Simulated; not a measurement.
# What other settings do to the phonons of TePtS monolayer, Janus

Wanted: the effect of changed and faulty phonon settings on TePtS monolayer, Janus.

Method: DFT PBE, scalar-relativistic, plane waves, PAW.

### 1. The starting structure

The cell holds 3 atoms: 1 Pt, 1 S and 1 Te. Its edges and angles: a = 3.811 Å, b = 3.811 Å, c = 30.000 Å, α = 90.0°, β = 90.0°, γ = 120.0°. Vacuum lies along c.

### 2. Modes at Γ

The cell comes from relaxations at this level that are not shown. The zone centre comes first: it holds the modes that light can see, as far as symmetry allows. The response to a homogeneous field gives the Born charges and the dielectric tensor, and its change with displacement the Raman tensors.

Input file input.yaml:

```yaml
crystal:
  lattice:
    - [3.8107060165, 0.0, 0.0]
    - [-1.9053530082, 3.3001682167, 0.0]
    - [0.0, 0.0, 30.0]
  atoms:
    - { symbol: Pt, position: [0.0, 0.0, 0.3349775758] }
    - { symbol: S, position: [0.3333333333, 0.6666666667, 0.37455889] }
    - { symbol: Te, position: [0.6666666667, 0.3333333333, 0.2871302009] }
  periodic: [true, true, false]
kpoints:
  mp_grid: { grid: [9, 9, 1] }
hamiltonian:
  xc: pbe
scf:
  occupations: { method: fixed }
output:
  eigenvalues: true
phonons:
  method: dfpt
  dielectric: true
  raman: true
```

Run with:

```console
$ dft run input.yaml --threads 8 --pin off --max-ram 14336MiB --backend cpu --events-out ev --progress --plain --runs-dir out
```

Numbers of over 12 decimals in the logs are rounded to 6 here.

Output:

```text
Warning: phonons.dielectric: true without phonons.rigid_motions: the static dielectric tensor ε⁰ will be withheld (ε∞, Z* and the rows of modes are given); for a crystal or a slab, whose only rigid motions are the translations, set phonons.rigid_motions: translations
Engine: dft, x86_64-unknown-linux-gnu
Pseudopotentials: kind: paw
Pseudopotential: Pt, paw, valence charge 18, recommended cutoff 420 eV (normal), Pt.paw
Pseudopotential: S, paw, valence charge 6, recommended cutoff 420 eV (normal), S.paw
Pseudopotential: Te, paw, valence charge 16, recommended cutoff 420 eV (normal), Te.paw
Functional definition: PBE
  parameter kappa = 0.804
  parameter beta = 0.066725
  exchange = pbe_x(kappa = kappa, mu = beta*pi^2/3)
  correlation = pbe_c(beta = beta)
Crystal: 3 atoms, lattice volume = 377.279 Å³
Basis set: ecut = 420 eV, 7361 PW (Γ), exchange–correlation on 54×54×432 points (8 copies of the dense FFT grid, shifted against one another)
Bands: 24, of which v1, the nominal top of the filled ones, is band 20 counted from 1 (19 counted from 0)
Symmetry: 6 space group operations
k-points: 25 of 81 (irreducible under 2 space group operations, time reversal used)
Non-local potential: Pt, projectors of the file, l = 0: 3, l = 1: 2, l = 2: 2, l = 3: 1
Non-local potential: S, projectors of the file, l = 0: 2, l = 1: 2, l = 2: 2
Non-local potential: Te, projectors of the file, l = 0: 2, l = 1: 2, l = 2: 2, l = 3: 2
PAW form: soft (Blöchl's): semilocal exchange-correlation on the pseudo side does not see the compensation charge
PAW one-centre angular grid: Pt, 590 points (default); XC on 64 Gauss nodes
PAW one-centre angular grid: S, 110 points (default); XC on 64 Gauss nodes
PAW one-centre angular grid: Te, 590 points (default); XC on 64 Gauss nodes
Initial density: superposition of atomic densities (neutral atoms: chi_scale 0, normalization atom), corrected by the library's trained network
Initial wavefunctions: pseudopotential atomic-orbital guess
Functional: x = pbe(κ = 0.804, μ = 0.219515), c = pbe(β = 0.066725)
SCF iter   1: F=—  HF=-20405.861248 eV  |F-HF|=—  |Δ(HF+E_count)|=         —  Δρ=1.49e-3  dr2=9.51e-3  ethr=1.77e-3  ⟨swp⟩=8.4  Hψ=3463  notcnv=0  defer=50
preconditioner: auto → none  [insulator: Δε(μ)=0.898 eV  Ē_g=8.195 eV  n_scr=16 (ndim 8)  ℏωp=9.0 eV  f_vac=0.783  ε∞_Penn≈2.2]
SCF iter   2: F=—  HF=-20405.867611 eV  |F-HF|=—  |Δ(HF+E_count)|=   6.36e-3  Δρ=1.46e-3  dr2=8.41e-2  ethr=2.38e-5  ⟨swp⟩=5.7  Hψ=1901  notcnv=0  defer=50
SCF iter   3: F=—  HF=-20405.864580 eV  |F-HF|=—  |Δ(HF+E_count)|=   3.03e-3  Δρ=1.11e-3  dr2=4.86e-2  ethr=2.38e-5  ⟨swp⟩=5.2  Hψ=1403  notcnv=0  defer=50
SCF iter   4: F=—  HF=-20405.861782 eV  |F-HF|=—  |Δ(HF+E_count)|=   2.80e-3  Δρ=6.58e-4  dr2=1.16e-2  ethr=2.38e-5  ⟨swp⟩=3.1  Hψ=763  notcnv=0  defer=50
SCF iter   5: F=—  HF=-20405.861021 eV  |F-HF|=—  |Δ(HF+E_count)|=   7.61e-4  Δρ=2.16e-4  dr2=5.69e-4  ethr=2.38e-5  ⟨swp⟩=2.9  Hψ=804  notcnv=0  defer=50
SCF iter   6: F=—  HF=-20405.861101 eV  |F-HF|=—  |Δ(HF+E_count)|=   7.99e-5  Δρ=7.05e-5  dr2=3.00e-5  ethr=1.42e-6  ⟨swp⟩=3.3  Hψ=1119  notcnv=0  defer=50
SCF iter   7: F=—  HF=-20405.861108 eV  |F-HF|=—  |Δ(HF+E_count)|=   6.89e-6  Δρ=2.71e-5  dr2=2.35e-6  ethr=7.51e-8  ⟨swp⟩=3.2  Hψ=1166  notcnv=0  defer=50
SCF iter   8: F=—  HF=-20405.861220 eV  |F-HF|=—  |Δ(HF+E_count)|=   1.12e-4  Δρ=1.00e-5  dr2=1.27e-6  ethr=5.89e-9  ⟨swp⟩=3.0  Hψ=1254  notcnv=0  defer=50
SCF iter   9: F=—  HF=-20405.861220 eV  |F-HF|=—  |Δ(HF+E_count)|=   6.51e-8  Δρ=5.19e-6  dr2=3.88e-7  ethr=3.17e-9  ⟨swp⟩=1.5  Hψ=714  notcnv=0  defer=50
SCF iter  10: F=—  HF=-20405.861220 eV  |F-HF|=—  |Δ(HF+E_count)|=   2.85e-8  Δρ=1.19e-6  dr2=1.81e-8  ethr=9.69e-10  ⟨swp⟩=3.3  Hψ=1157  notcnv=0  defer=50
[...]
SCF iter  13: F=—  HF=-20405.861220 eV  |F-HF|=—  |Δ(HF+E_count)|=  1.02e-10  Δρ=1.01e-7  dr2=2.97e-10  ethr=1.00e-12  ⟨swp⟩=2.0  Hψ=730  notcnv=0
SCF iter  14: F=-20405.861220 eV  HF=-20405.861220 eV  |F-HF|=2.55e-11  |Δ(HF+E_count)|=  4.00e-11  Δρ=4.10e-8  dr2=2.39e-11  ethr=1.00e-12  ⟨swp⟩=7.2  Hψ=3478  notcnv=0
SCF 1 converged in 14 iterations: F = -20405.861220 eV  dr2 = 2.39e-11
  greatest PAW one-centre occupation: 1.000 electrons in one spin orbital (limit 2), on the Pt atom at site 0 (counted from 0), in its partial waves of l = 0
NSCF: frozen V_eff on 2 k-points
DFPT response loops at Γ: preconditioner auto → none (the input reference at scf.mixing.eps_inf says where Resta's filter doesn't serve); β = 0.50; Broyden in place of MSR1
── the response to a field inside a basis, on 16×16×2 k-points: an SCF that follows is theirs, and a resumed run solves both again ──
Bands: 21, of which v1, the nominal top of the filled ones, is band 20 counted from 1 (19 counted from 0)
k-points: 136
Initial density: handed on by an earlier stage of this run
Initial wavefunctions: pseudopotential atomic-orbital guess (no wavefunctions were taken with the density)
Eigensolver: Dense (136 Hₖ)
SCF iter   1: F=—  HF=-20405.850979 eV  |F-HF|=—  |Δ(HF+E_count)|=         —  Δρ=9.72e-5  dr2=8.40e-6  ethr=1.00e-1
preconditioner: auto → none  [insulator: Δε(μ)=0.902 eV  Ē_g=6.104 eV  n_scr=16 (ndim 8)  ℏωp=9.0 eV  f_vac=0.783  ε∞_Penn≈3.2]
SCF iter   2: F=—  HF=-20405.850983 eV  |F-HF|=—  |Δ(HF+E_count)|=   3.34e-6  Δρ=4.73e-5  dr2=1.27e-5  ethr=2.10e-8
SCF iter   3: F=—  HF=-20405.850998 eV  |F-HF|=—  |Δ(HF+E_count)|=   1.50e-5  Δρ=6.93e-5  dr2=1.92e-4  ethr=2.10e-8  recentre
SCF iter   4: F=—  HF=-20405.850983 eV  |F-HF|=—  |Δ(HF+E_count)|=   1.47e-5  Δρ=1.15e-5  dr2=8.06e-7  ethr=2.10e-8
SCF iter   5: F=—  HF=-20405.850983 eV  |F-HF|=—  |Δ(HF+E_count)|=   5.20e-8  Δρ=4.91e-6  dr2=4.38e-8  ethr=2.01e-9
SCF iter   6: F=—  HF=-20405.850983 eV  |F-HF|=—  |Δ(HF+E_count)|=   1.39e-8  Δρ=1.42e-6  dr2=3.07e-9  ethr=1.10e-10
SCF iter   7: F=—  HF=-20405.850983 eV  |F-HF|=—  |Δ(HF+E_count)|=   1.62e-9  Δρ=3.68e-7  dr2=2.52e-10  ethr=7.68e-12
SCF iter   8: F=-20405.850983 eV  HF=-20405.850983 eV  |F-HF|=2.18e-11  |Δ(HF+E_count)|=  8.73e-11  Δρ=5.49e-8  dr2=7.71e-12  ethr=1.00e-12
SCF 1 converged in 8 iterations: F = -20405.850983 eV  dr2 = 7.71e-12
DFPT response loops at Γ: mixed as the last ones told, above
DFPT response loops at Γ: mixed as the last ones told, above
SCF converged after 14 iterations
Free energy (F): -20405.861220 eV
Harris-Foulkes:  -20405.861220 eV  (|F-HF|=2.55e-11)
Internal energy: -20405.861220 eV  (E = F + TS)
E sigma→0 (E₀):  -20405.861220 eV
Fermi energy:    -5.518792 eV
--- Per-component energies (eV) ---
  E_band       = -1205.057783
  E_kinetic    = 923.039220
  E_local      = -75719.731418  (includes V_loc(G=0)·N_el)
  E_nonlocal   = -82.974553
  E_hartree    = 37420.797746
  E_xc         = -482.395780
  E_vxc        = -493.327747  (∫ρ·V_xc dr)
  E_paw        = -14716.594809  (= ΣΔE_a)
  E_vpaw       = -673.659048  (= ΣTr[D̂ρ^β])
  E_aug_tail   = 0.000020  (compensation charges beyond the density's cutoff)
  E_ewald      = 32251.998354
  E_smearing   = -0.000000  (= −TS)
  E_closure    = -0.000000  (closes the sum)
  Σ components = -20405.861220   (vs F -20405.861220, Δ=0.00e0)
--- Band table (eV; the first three rows and the last of 25) ---
  k-point 0: bands = [... 16 lower, -7.1894, -5.9737, -5.6220, -5.6220, -2.7039 (-2.7039°), -2.7039 (-2.7039°), -1.6311, -0.5995]
  k-point 1: bands = [... 16 lower, -7.3809, -6.1198, -5.6637, -5.5888, -3.5013, -2.9077, -1.3327, -0.2949]
  k-point 2: bands = [... 16 lower, -7.8199, -6.3505, -5.9532, -5.6189, -4.3951, -3.1523, -0.7161, -0.3171]
  k-point 24: bands = [... 16 lower, -7.9999, -7.2676, -7.0643, -5.9006, -4.3769, -3.5914, -0.2581, 0.5465]
  ° read free of the cell's end (the report's vacuum.weakly_bound_levels)
--- Phonons (Γ-DFPT): 6 representative perturbations + reference, on 25 of 81 k-points (Σ response iterations 30) ---
  k mesh reduced under 2 symmetry operations, with k and −k counted as one. Each operation leaves every solved perturbation unchanged. A smaller set is not considered because the run solves the response to a homogeneous field
  ASR residual: 1.576e-4 → 0.000e0 eV/Å²; symmetrization residual: 1.531e-5 eV/Å²
  ASR residual per site (eV/Å²): 1.58e-4 5.37e-5 1.74e-5
  Γ frequencies (cm⁻¹): 0.00 0.00 0.00 167.30 167.30 177.90 240.86 240.86 285.31
  ε∞ (high-frequency dielectric tensor):
        4.801509     0.000000     0.000000
       -0.000000     4.801509    -0.000000
        0.000000    -0.000000     1.165780
  α∞ (the layer's polarisability for a field applied outside it; Å, Gaussian; ε∞ is over the cell's 30.000 Å):
        9.075435     0.000000     0.000000
       -0.000000     9.075435    -0.000000
        0.000000    -0.000000     0.395771
  ε⁰ (static dielectric tensor): not given — the deck does not say what the cell's rigid motions are, and on a molecule in a box or a wire the rigid rotations would enter the sum over the modes at Γ. For a crystal or a slab, whose only rigid motions are the translations, set phonons.rigid_motions: translations.
  Born effective charges Z* (e; rows j = field, columns β = displacement):
    site 0:
         2.27841   -0.00000    0.00000
         0.00000    2.27841   -0.00000
         0.00000   -0.00000   -0.02575
    site 1:
        -2.18887    0.00000   -0.00000
        -0.00000   -2.18887    0.00000
        -0.00000    0.00000   -0.00413
    site 2:
        -0.08954   -0.00000    0.00000
         0.00000   -0.08954    0.00000
         0.00000   -0.00000    0.02987
  Z* charge neutrality: 9.305e-4 e pre-enforcement
  solved inside a basis spanned on kpoints, on 16×16×2 k-points transformed towards the longest dipole: ε∞ is read to err by 1.8e-2, Z* by 2.0e-2 e (field_mesh: kpoints solves on kpoints); Z* is corrected for what the basis lacks
  Raman tensors (in the event stream and the table raman_tensors.tsv): an entry may err by 5.4e0 Å², one of the second-order susceptibility by 3.0e0 pm/V (basis, points and sum rule); their sum over the sites missed zero by 2.272e-3 Å² ahead of its enforcement
  optical modes at Γ without the LO–TO term, one row a degenerate level:
      ω (cm⁻¹)  modes    IR ((D/Å)²/amu)  static Raman (Å⁴/amu)  depolarisation
        167.30      2             0.0368              2270.7998           0.750
        177.90      1             0.0003              2056.4699           0.121
        240.86      2             8.0895               791.1494           0.750
        285.31      1             0.0000              5802.4790           0.128
```

It took 5.2 min on 8 threads of Intel Xeon Platinum 8488C (Sapphire Rapids), shared host; peak memory 3.7 GiB; 34 min of CPU time.

Reading the cycles: dr2 is the Hartree energy of the density residual (eV), the measure of convergence; HF is the Harris–Foulkes estimate of the energy, which meets the free energy F at convergence.

Numbers from this step:

```
gap on the k-mesh                                       : 0.8928 eV
sum-rule residual before enforcement                    : 1.58e-4 eV/Å²
miss of the charge sum rule                             : 9.30e-4 e
estimated error of the dielectric tensor                : 0.01840
estimated error of the Born charges                     : 0.01965 e
point group                                             : 3m
area per atom                                           : 4.192 Å²
highest optical mode at the zone centre (no LO-TO term) : 285.3 cm⁻¹
lowest optical zone-centre mode                         : 167.3 cm⁻¹
largest Born charge (third of the trace)                : 1.510 e
```

Without the LO-TO term. Patterns of degenerate modes are one choice out of their space. The modes at Γ (shares of kinetic energy by element, %):

| mode | frequency (cm⁻¹) | symmetry | Pt % | S % | Te % |
| --- | --- | --- | --- | --- | --- |
| 1 | 0.0 | acoustic | 55 | 9 | 36 |
| 2 | 0.0 | acoustic | 55 | 9 | 36 |
| 3 | 0.0 | acoustic | 55 | 9 | 36 |
| 4 | 167.3 | E | 27 | 10 | 64 |
| 5 | 167.3 | E | 27 | 10 | 64 |
| 6 | 177.9 | A1 | 32 | 4 | 64 |
| 7 | 240.9 | E | 18 | 81 | 1 |
| 8 | 240.9 | E | 18 | 81 | 1 |
| 9 | 285.3 | A1 | 13 | 87 | 0 |

Displacements in mode 4 (167.3 cm⁻¹), the largest set to 1:
```
Pt1  0.04 -0.53  0.00
S2   0.06 -0.77  0.00
Te3 -0.07  1.00  0.00
```

Displacements in mode 7 (240.9 cm⁻¹), the largest set to 1:
```
Pt1 -0.05 -0.19  0.00
S2   0.27  1.00  0.00
Te3  0.01  0.04  0.00
```

Before it was imposed, the acoustic sum rule was missed by 1.6e-4 eV/Å² and the charge sum rule by 9.3e-4 e. Small misses are needed for a sound result but don't prove that mesh and cutoff are converged. The lowest optical mode is real, 167 cm⁻¹.

### 3. Response at finite wavevector

Stability and thermal properties need the whole zone. Linear response on a 3×3×1 q mesh gives force constants as far as a supercell of that size would, and the tensors from the zone-centre run are typed in so that the long-range dipole term is interpolated apart.

input.yaml, the sections that differ from step 2:

```yaml
phonons:
  method: dfpt
  qmesh: [3, 3, 1]
  temperatures: { t_max: 1000, t_step: 50 }
  qpath:
    path:
      - [0.0, 0.0, 0.0]
      - [0.5, 0.0, 0.0]
      - [0.33333333, 0.33333333, 0.0]
      - [0.0, 0.0, 0.0]
    npoints: 10
  isolated: true
  non_analytic_term:
    high_frequency_dielectric_tensor: [[4.8015, 0.0, 0.0], [0.0, 4.8015, 0.0], [0.0, 0.0, 1.1658]]
    born_effective_charges:
      - { species: Pt, tensor: [[2.2784, 0.0, 0.0], [0.0, 2.2784, 0.0], [0.0, 0.0, -0.0257]] }
      - { species: S, tensor: [[-2.1889, 0.0, 0.0], [0.0, -2.1889, 0.0], [0.0, 0.0, -0.0041]] }
      - { species: Te, tensor: [[-0.0895, 0.0, 0.0], [0.0, -0.0895, 0.0], [0.0, 0.0, 0.0299]] }
    source: "zone-centre run at this cell"
# crystal, kpoints, hamiltonian, scf, output: as in step 2
```

Output:

```text
Warning: phonons: the dynamical matrix that this run interpolates holds no multipole term above the dipole-dipole one, and a site of this crystal is no centre of inversion, so its interpolated transverse optical and acoustic branches and sound speeds can stay off near Gamma, and the density of states and the thermodynamics with them. What a run solves at a wave vector of phonons.qpoints, Gamma apart, where the deck admits one, is free of this, and under fd what a larger phonons.supercell samples
[...]
Crystal: 3 atoms, lattice volume = 377.279 Å³
Basis set: ecut = 420 eV, 7361 PW (Γ), exchange–correlation on 54×54×432 points (8 copies of the dense FFT grid, shifted against one another)
Bands: 24, of which v1, the nominal top of the filled ones, is band 20 counted from 1 (19 counted from 0)
Symmetry: 6 space group operations
k-points: 12 of 81 (time reversal used)
[...]
SCF iter   1: F=—  HF=-20405.860949 eV  |F-HF|=—  |Δ(HF+E_count)|=         —  Δρ=1.49e-3  dr2=9.54e-3  ethr=1.77e-3  ⟨swp⟩=8.3  Hψ=1684  notcnv=0  defer=24
[...]
SCF iter  15: F=-20405.861220 eV  HF=-20405.861220 eV  |F-HF|=8.73e-11  |Δ(HF+E_count)|=  1.46e-11  Δρ=1.46e-8  dr2=1.09e-12  ethr=1.00e-12  ⟨swp⟩=23.5  Hψ=2758  notcnv=0
SCF 1 converged in 15 iterations: F = -20405.861220 eV  dr2 = 1.09e-12
[...]
NSCF: frozen V_eff on 12 k-points
[...]
DFPT response loops at q = (0, 0, 0) (fractional): preconditioner auto → none (the input reference at scf.mixing.eps_inf says where Resta's filter doesn't serve); β = 0.50; Broyden in place of MSR1
[...]
SCF converged after 15 iterations
Free energy (F): -20405.861220 eV
[...]
Internal energy: -20405.861220 eV  (E = F + TS)
E sigma→0 (E₀):  -20405.861220 eV
Fermi energy:    -5.518792 eV
[...]
--- Band table (eV; the first three rows and the last of 12) ---
  k-point 0: bands = [... 16 lower, -7.1894, -5.9737, -5.6220, -5.6220, -2.7039 (-2.7039°), -2.7039 (-2.7039°), -1.6311, -0.5995]
  k-point 1: bands = [... 16 lower, -7.3809, -6.1198, -5.6637, -5.5888, -3.5013, -2.9077, -1.3327, -0.2950]
  k-point 2: bands = [... 16 lower, -7.8199, -6.3505, -5.9532, -5.6189, -4.3951, -3.1523, -0.7161, -0.3171]
  k-point 11: bands = [... 16 lower, -8.5379, -7.5718, -6.9627, -6.5427, -4.6260, -3.4408, -0.3893, 1.4249]
  ° read free of the cell's end (the report's vacuum.weakly_bound_levels)
--- Phonons (Γ-DFPT): 6 representative perturbations + reference (Σ response iterations 31) ---
  ASR residual: 1.869e-5 → 0.000e0 eV/Å²; symmetrization residual: 1.728e-5 eV/Å²
  ASR residual per site (eV/Å²): 1.87e-5 8.72e-6 1.72e-5
  Γ frequencies (cm⁻¹): 0.00 0.00 0.00 167.30 167.30 177.90 240.86 240.86 285.31
--- Phonons (arbitrary-q DFPT): 3 irreducible q on the 3×3×1 mesh ---
  q = [0.0000, 0.0000, 0.0000] (star 1, of the zone-centre solve; hermiticity 2.34e-6, symmetrization 1.01e-10): 0.00 0.00 0.00 167.30 167.30 177.90 240.86 240.86 285.31
  q = [0.0000, 0.3333, 0.0000] (star 6, 9 solved perturbations on 45 of 81 k-point pairs; hermiticity 1.81e-6, symmetrization 4.56e-10): 51.88 71.18 104.52 170.65 172.92 186.82 232.98 255.48 275.07
  q = [0.3333, 0.3333, 0.0000] (star 2, 6 solved perturbations in 192 linear systems a pass and spin channel, the states on 45 of 81 k-point pairs; hermiticity 1.88e-6, symmetrization 1.27e-7): 72.53 109.74 115.89 166.78 181.78 184.68 244.74 249.21 262.72
  sum rule: each row above includes the acoustic sum rule's correction from the zone centre's row sums; it moved no ω² by more than (0.27 cm⁻¹)²
  mesh force constants: q→R imaginary residual 1.47e-16; ASR residual 1.869e-5 → 0.000e0 eV/Å²; symmetrization residual 1.421e-14 eV/Å²
  interpolated dispersion: 31 rows × 9 modes
  density of states and harmonic sums: on the 21×21×1 q-mesh, interpolated from the force constants of a 3×3×1 supercell (with the dipole–dipole term of supplied tensors)
  largest difference from the sums on the solved wave vectors: F 7.79e-2 eV, S 9.79e-5 and C_V 1.99e-5 eV/K
  zero-point energy: 0.093815 eV/cell   skipped modes (ω ≤ 0): 9, of them read as no rigid motion or as one in doubt: 6 (9.524e-2 modes/cell left out, lowest -9.99 cm⁻¹)   left out of the sums: 1.13e-2 of the cell's modes: C_V's classical limit lies that fraction below 3 k_B per atom; for a crystal, a wire or a layer, F and S can be off by more, and a phonons.interpolated_qmesh denser along its periods is the remedy for the sampling
```

Wall time 67 s (8 threads); peak memory 2 GiB.

This step gave:

```yaml
sum_rule_residual_before_enforcement: 1.87e-5 eV/Å²
lowest_frequency_on_the_path: -10.04 cm⁻¹
highest_frequency_on_the_path_or_at_a_solved_wavevector: 285.3 cm⁻¹
lowest_mode_on_the_q_mesh_acoustic_modes_at_gamma_apart: 51.88 cm⁻¹
```

Frequencies (cm⁻¹) solved at each irreducible wavevector; negative means imaginary. Frequencies by wavevector, by row:

| q in reciprocal lattice units | star | mode 1 | mode 2 | mode 3 | mode 4 | mode 5 | mode 6 | mode 7 | mode 8 | mode 9 |
| --- | --- | --- | --- | --- | --- | --- | --- | --- | --- | --- |
| 0 0 0 | 1 | 0 | 0 | 0 | 167.3 | 167.3 | 177.9 | 240.9 | 240.9 | 285.3 |
| 0 0.3333 0 | 6 | 51.9 | 71.2 | 104.5 | 170.7 | 172.9 | 186.8 | 233 | 255.5 | 275.1 |
| 0.3333 0.3333 0 | 2 | 72.5 | 109.7 | 115.9 | 166.8 | 181.8 | 184.7 | 244.7 | 249.2 | 262.7 |

Symmetry leaves 3 wavevectors to solve. The lowest mode among them, the acoustic zeros apart, lies at q = (0, 0.333, 0) and is real, 51.9 cm⁻¹. Between them the interpolated path dips to 10i cm⁻¹.

[end of part 1 of 2]

[Logs are printed without paths, hosts, clocks, repeated set-up lines and the standing remarks that a program may print on its own settings, such as how far it seeks lower states.]

[Hosts, paths, dates, database ids (printed as entryN), source tags and the programs' standing remarks are cut or masked in the printed files.]
